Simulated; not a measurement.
# Mg2C (model cell, started as antifluorite): phonon inputs changed, part 3 of 3

Wanted: the effect of changed and faulty phonon settings on Mg2C (model cell, started as antifluorite).

DFT LDA, scalar-relativistic, plane waves, PAW.

So far, highest frequency on the path or at a solved wavevector (cm⁻¹): step 2 (the dispersion) 582.

The structure was built from a prototype and need not be the compound's stable phase.

## 5. Test: a typed displacement of 0.3 Å

The change under test: a typed displacement of 0.3 Å. A short step drowns in force noise and a long one picks up anharmonic terms. Against the base run the input also has finite displacements, to which this key belongs, in place of linear response, in the unit cell, no Raman tensors and a cap on SCF iterations.

input.yaml

```yaml
crystal:
  lattice:
    - [0.0, 2.6786068219, 2.6786068219]
    - [2.6786068219, 0.0, 2.6786068219]
    - [2.6786068219, 2.6786068219, 0.0]
  atoms:
    - { symbol: C, position: [0.0, 0.0, 0.0] }
    - { symbol: Mg, position: [0.25, 0.25, 0.25] }
    - { symbol: Mg, position: [0.75, 0.75, 0.75] }
kpoints:
  mp_grid: { grid: [8, 8, 8] }
hamiltonian:
  xc: lda
scf:
  occupations: { method: fixed }
  max_iter: 50
output:
  eigenvalues: true
phonons:
  method: fd
  dielectric: true
  rigid_motions: translations
  supercell: [1, 1, 1]
  amplitude: 0.3
```

Command:

```
dft run input.yaml --threads 4 --pin off --max-ram 7168MiB --backend cpu --events-out ev --progress --plain --runs-dir out
```

Numbers of over 12 decimals in the logs are rounded to 6 here.

Log:

```text
[...]
Crystal: 3 atoms, lattice volume = 38.438 Å³
Basis set: ecut = 420 eV, 749 PW (Γ)
Bands: 16, of which v1, the nominal top of the filled ones, is band 12 counted from 1 (11 counted from 0)
Symmetry: 48 space group operations
k-points: 29 of 512
[...]
SCF iter   1: F=—  HF=-4045.604640 eV  |F-HF|=—  |Δ(HF+E_count)|=         —  Δρ=9.27e-3  dr2=2.67e-2  ethr=1.77e-3  ⟨swp⟩=4.8  Hψ=2068  notcnv=0  defer=43
[...]
SCF iter   8: F=-4045.589338 eV  HF=-4045.589338 eV  |F-HF|=0.00e0  |Δ(HF+E_count)|=  4.00e-11  Δρ=1.56e-8  dr2=6.71e-14  ethr=1.00e-12  ⟨swp⟩=1.8  Hψ=1433  notcnv=0
SCF 1 converged in 8 iterations: F = -4045.589338 eV  dr2 = 6.71e-14
[...]
WARN: the harmonic batch is taken at displacements of 0.15 Å and a dr2 threshold of 1.0e-9 eV from here on, in place of the typed 0.3 Å and 1.0e-9 eV, a step that its levels, its solves or its constants may not bear out (scf.occupations.method, Limitations)
SCF iter   1: F=—  HF=-4045.604640 eV  |F-HF|=—  |Δ(HF+E_count)|=         —  Δρ=9.27e-3  dr2=2.67e-2  ethr=1.77e-3  ⟨swp⟩=4.8  Hψ=2068  notcnv=0  defer=43
[...]
SCF iter   8: F=-4045.589338 eV  HF=-4045.589338 eV  |F-HF|=0.00e0  |Δ(HF+E_count)|=  4.00e-11  Δρ=1.56e-8  dr2=6.71e-14  ethr=1.00e-12  ⟨swp⟩=1.8  Hψ=1433  notcnv=0
SCF 2 converged in 8 iterations: F = -4045.589338 eV  dr2 = 6.71e-14
Basis set: ecut = 420 eV, 749 PW (Γ), exchange–correlation on 54×54×54 points (8 copies of the dense FFT grid, shifted against one another)
k-points: 59 of 512 (irreducible under 8 space group operations, time reversal used)
[...]
SCF iter   2: F=-4045.589338 eV  HF=-4045.589338 eV  |F-HF|=9.09e-13  |Δ(HF+E_count)|=   2.33e-9  Δρ=6.06e-8  dr2=6.47e-13  ethr=1.00e-12  ⟨swp⟩=6.1  Hψ=3605  notcnv=0
SCF 3 converged in 2 iterations: F = -4045.589338 eV  dr2 = 6.47e-13
[...]
Bands: 13, of which v1, the nominal top of the filled ones, is band 12 counted from 1 (11 counted from 0)
k-points: 60 of 512 (irreducible under 12 space group operations)
[...]
Eigensolver: Dense (60 Hₖ)
SCF iter   1: F=—  HF=-4045.590935 eV  |F-HF|=—  |Δ(HF+E_count)|=         —  Δρ=2.28e-4  dr2=3.65e-6  ethr=1.00e-1
[...]
SCF iter   4: F=-4045.590936 eV  HF=-4045.590936 eV  |F-HF|=6.70e-10  |Δ(HF+E_count)|=   1.04e-7  Δρ=4.34e-6  dr2=2.13e-9  ethr=1.78e-9
SCF 1 converged in 4 iterations: F = -4045.590936 eV  dr2 = 2.13e-9
[...]
Symmetry: 8 space group operations
k-points: 59 of 512 (time reversal used)
[...]
SCF iter   8: F=-4045.518996 eV  HF=-4045.518996 eV  |F-HF|=4.55e-13  |Δ(HF+E_count)|=  6.73e-11  Δρ=1.49e-7  dr2=2.49e-12  ethr=1.00e-12  ⟨swp⟩=4.0  Hψ=3186  notcnv=0
SCF 2 converged in 8 iterations: F = -4045.518996 eV  dr2 = 2.49e-12
[...]
Symmetry: 6 space group operations
k-points: 65 of 512 (time reversal used)
[...]
SCF iter   7: F=-4045.504684 eV  HF=-4045.504684 eV  |F-HF|=1.59e-11  |Δ(HF+E_count)|=   4.54e-9  Δρ=4.90e-7  dr2=4.05e-11  ethr=1.00e-12  ⟨swp⟩=3.7  Hψ=4240  notcnv=0
SCF 3 converged in 7 iterations: F = -4045.504684 eV  dr2 = 4.05e-11
[...]
SCF iter   7: F=-4045.490091 eV  HF=-4045.490091 eV  |F-HF|=2.14e-11  |Δ(HF+E_count)|=   8.84e-9  Δρ=6.44e-7  dr2=5.69e-11  ethr=1.00e-12  ⟨swp⟩=3.5  Hψ=4306  notcnv=0
SCF 4 converged in 7 iterations: F = -4045.490091 eV  dr2 = 5.69e-11
the harmonic batch is solved at displacements of 0.075 Å and a dr2 threshold of 1.0e-9 eV too, to whose constants those of 0.15 Å and 1.0e-9 eV are held (scf.occupations.method, Limitations)
SCF iter   1: F=—  HF=-4045.604640 eV  |F-HF|=—  |Δ(HF+E_count)|=         —  Δρ=9.27e-3  dr2=2.67e-2  ethr=1.77e-3  ⟨swp⟩=4.8  Hψ=2068  notcnv=0  defer=43
[...]
SCF iter   8: F=-4045.589338 eV  HF=-4045.589338 eV  |F-HF|=0.00e0  |Δ(HF+E_count)|=  4.00e-11  Δρ=1.56e-8  dr2=6.71e-14  ethr=1.00e-12  ⟨swp⟩=1.8  Hψ=1433  notcnv=0
SCF 5 converged in 8 iterations: F = -4045.589338 eV  dr2 = 6.71e-14
[...]
SCF iter   7: F=-4045.571689 eV  HF=-4045.571689 eV  |F-HF|=4.14e-11  |Δ(HF+E_count)|=   2.85e-9  Δρ=6.97e-7  dr2=9.55e-11  ethr=1.00e-12  ⟨swp⟩=4.1  Hψ=3988  notcnv=0
SCF 6 converged in 7 iterations: F = -4045.571689 eV  dr2 = 9.55e-11
[...]
SCF iter   8: F=-4045.567381 eV  HF=-4045.567381 eV  |F-HF|=9.09e-13  |Δ(HF+E_count)|=  2.77e-11  Δρ=5.51e-8  dr2=6.82e-13  ethr=1.00e-12  ⟨swp⟩=4.0  Hψ=3120  notcnv=0
SCF 7 converged in 8 iterations: F = -4045.567381 eV  dr2 = 6.82e-13
[...]
SCF iter   7: F=-4045.565582 eV  HF=-4045.565582 eV  |F-HF|=2.27e-12  |Δ(HF+E_count)|=   1.96e-9  Δρ=5.29e-7  dr2=5.48e-11  ethr=1.00e-12  ⟨swp⟩=3.8  Hψ=4207  notcnv=0
SCF 8 converged in 7 iterations: F = -4045.565582 eV  dr2 = 5.48e-11
the harmonic batch is taken at displacements of 0.075 Å and a dr2 threshold of 1.0e-9 eV from here on, in place of 0.15 Å and 1.0e-9 eV, a step that its levels, its solves or its constants may not bear out (scf.occupations.method, Limitations); of what is allowed (1 % of a squared frequency or a pattern's product, and what the solves leave) the two part by 1.77
[...]
SCF iter   1: F=—  HF=-4045.604640 eV  |F-HF|=—  |Δ(HF+E_count)|=         —  Δρ=9.27e-3  dr2=2.67e-2  ethr=1.77e-3  ⟨swp⟩=4.8  Hψ=2068  notcnv=0  defer=43
[...]
SCF iter   8: F=-4045.589338 eV  HF=-4045.589338 eV  |F-HF|=0.00e0  |Δ(HF+E_count)|=  4.00e-11  Δρ=1.56e-8  dr2=6.71e-14  ethr=1.00e-12  ⟨swp⟩=1.8  Hψ=1433  notcnv=0
SCF 9 converged in 8 iterations: F = -4045.589338 eV  dr2 = 6.71e-14
[...]
SCF iter   7: F=-4045.584922 eV  HF=-4045.584922 eV  |F-HF|=9.09e-13  |Δ(HF+E_count)|=  2.09e-11  Δρ=1.26e-7  dr2=1.99e-12  ethr=1.00e-12  ⟨swp⟩=3.0  Hψ=3067  notcnv=0
SCF 10 converged in 7 iterations: F = -4045.584922 eV  dr2 = 1.99e-12
[...]
SCF iter   7: F=-4045.583744 eV  HF=-4045.583744 eV  |F-HF|=9.09e-13  |Δ(HF+E_count)|=  7.19e-11  Δρ=9.26e-8  dr2=1.39e-12  ethr=1.00e-12  ⟨swp⟩=4.0  Hψ=3314  notcnv=0
SCF 11 converged in 7 iterations: F = -4045.583744 eV  dr2 = 1.39e-12
[...]
SCF iter   7: F=-4045.583520 eV  HF=-4045.583520 eV  |F-HF|=4.55e-13  |Δ(HF+E_count)|=  9.23e-11  Δρ=9.35e-8  dr2=1.39e-12  ethr=1.00e-12  ⟨swp⟩=4.0  Hψ=3248  notcnv=0
SCF 12 converged in 7 iterations: F = -4045.583520 eV  dr2 = 1.39e-12
[...]
SCF converged after 8 iterations
Free energy (F): -4045.589338 eV
[...]
Internal energy: -4045.589338 eV  (E = F + TS)
E sigma→0 (E₀):  -4045.589338 eV
Fermi energy:    7.843627 eV
[...]
--- Band table (eV; the first three rows and the last of 29) ---
  k-point 0: bands = [... 8 lower, -2.8906, 7.8436, 7.8436, 7.8436, 9.6456, 14.5414, 14.5414, 14.5414]
  k-point 1: bands = [... 8 lower, -2.7151, 6.7256, 7.7704, 7.7704, 10.4912, 14.4156, 14.7137, 14.7137]
  k-point 2: bands = [... 8 lower, -2.2261, 5.0558, 7.6109, 7.6109, 11.2624, 14.2399, 14.3895, 14.3895]
  k-point 28: bands = [... 8 lower, -0.6452, 4.7210, 4.7210, 5.3664, 11.1042, 14.2297, 14.9361, 14.9361]
[...]
ASR residual: 1.279e-2 → 0.000e0 eV/Å²; symmetrization residual: 6.405e-3 eV/Å²
  largest component of a force at the reference: 3.7e-17 eV/Å
  ASR residual per site (eV/Å²): 1.28e-2 6.42e-3 6.42e-3
  Γ frequencies (cm⁻¹): 0.00 0.00 0.00 382.54 382.54 382.54 421.47 421.47 421.47
[...]
ε∞ (high-frequency dielectric tensor):
        8.402048     0.000000    -0.000000
        0.000000     8.402048     0.000000
       -0.000000     0.000000     8.402048
  ε⁰ (static dielectric tensor: ions relaxed, cell fixed):
       16.039055    -0.000000    -0.000000
       -0.000000    16.039055     0.000000
       -0.000000     0.000000    16.039055
  ε⁰ − ε∞ (ionic part):
        7.637007    -0.000000    -0.000000
       -0.000000     7.637007     0.000000
       -0.000000     0.000000     7.637007
[...]
Born effective charges Z* (e; rows j = field, columns β = displacement):
    site 0:
        -3.19477    0.00000    0.00000
        -0.00000   -3.19477   -0.00000
        -0.00000   -0.00000   -3.19477
    site 1:
         1.59739   -0.00000   -0.00000
         0.00000    1.59739    0.00000
         0.00000    0.00000    1.59739
    site 2:
         1.59739   -0.00000   -0.00000
         0.00000    1.59739   -0.00000
         0.00000    0.00000    1.59739
  Z* charge neutrality: 7.262e-4 e pre-enforcement
[...]
optical modes at Γ without the LO–TO term, one row a degenerate level:
      ω (cm⁻¹)  modes    IR ((D/Å)²/amu)
        382.54      3             0.0000
        421.47      3            73.3468
  optical modes at Γ + LO–TO along q̂ = [1.0000, 0.0000, 0.0000]:
      ω (cm⁻¹)  modes    IR ((D/Å)²/amu)
        382.54      3             0.0000
        421.47      2            48.8979
        582.33      1            24.4489
  optical modes at Γ + LO–TO along q̂ = [0.0000, 1.0000, 0.0000]:
      ω (cm⁻¹)  modes    IR ((D/Å)²/amu)
        382.54      3             0.0000
        421.47      2            48.8979
        582.33      1            24.4489
  optical modes at Γ + LO–TO along q̂ = [0.0000, 0.0000, 1.0000]:
      ω (cm⁻¹)  modes    IR ((D/Å)²/amu)
        382.54      3             0.0000
        421.47      2            48.8979
        582.33      1            24.4489
[...]
```

Elapsed: 16 s, on 4 threads of Arm Neoverse V2, shared host; peak memory 0.45 GiB; 58 s of CPU time.

Numbers from this step:

```
sum-rule residual before enforcement                    : 0.01279 eV/Å²
highest optical mode at the zone centre (no LO-TO term) : 421.5 cm⁻¹
lowest optical zone-centre mode                         : 382.5 cm⁻¹
mean static dielectric constant                         : 16.04
top of the zone-centre spectrum with the field          : 582.3 cm⁻¹
```

Without the LO-TO term. Patterns of degenerate modes are one choice out of their space. The modes at Γ (shares of kinetic energy by element, %):

```csv
mode,frequency (cm⁻¹),symmetry,C %,Mg %
1,0.0,acoustic,20,80
2,0.0,acoustic,20,80
3,0.0,acoustic,20,80
4,382.5,T2g,0,100
5,382.5,T2g,0,100
6,382.5,T2g,0,100
7,421.5,T1u,80,20
8,421.5,T1u,80,20
9,421.5,T1u,80,20
```

With finite displacements and a typed displacement of 0.3 Å in place of linear response, the modes at Γ move by up to 0.3 cm⁻¹. The program judged the typed step too long and went on with 0.0375 Å, as its log says.

## 6. Outcome

```json
{
  "highest optical mode at the zone centre (no LO-TO term), base": "421 cm⁻¹",
  "lowest optical zone-centre mode, base": "383 cm⁻¹",
  "highest optical mode at the zone centre (no LO-TO term), spin polarisation on": "421 cm⁻¹",
  "lowest optical zone-centre mode, spin polarisation on": "383 cm⁻¹",
  "highest optical mode at the zone centre (no LO-TO term), a typed displacement of 0.002 Å": "421 cm⁻¹",
  "lowest optical zone-centre mode, a typed displacement of 0.002 Å": "383 cm⁻¹",
  "highest optical mode at the zone centre (no LO-TO term), a typed displacement of 0.3 Å": "421 cm⁻¹",
  "lowest optical zone-centre mode, a typed displacement of 0.3 Å": "383 cm⁻¹"
}
```

What this shows: With spin polarisation on the modes at Γ move by less than 0.1 cm⁻¹. With finite displacements and a typed displacement of 0.002 Å in place of linear response, the modes at Γ move by less than 0.1 cm⁻¹. With finite displacements and a typed displacement of 0.3 Å in place of linear response, the modes at Γ move by up to 0.3 cm⁻¹. The program judged the typed step too long and went on with 0.0375 Å, as its log says. With the field response the log warns that the k mesh is coarse for the force constants too, so the frequencies may not be converged. The program warns that the interpolation holds no quadrupole term, so branches close to Γ can be off in this crystal. The starting cell was built on a prototype and not taken from a measurement, so the phase need not exist. These are harmonic frequencies at zero temperature: anharmonic shifts, linewidths and thermal expansion are left out.

[Logs are printed without paths, hosts, clocks, repeated set-up lines and the standing remarks that a program may print on its own settings, such as how far it seeks lower states.]

[Hosts, paths, dates, database ids (printed as entryN), source tags and the programs' standing remarks are cut or masked in the printed files.]
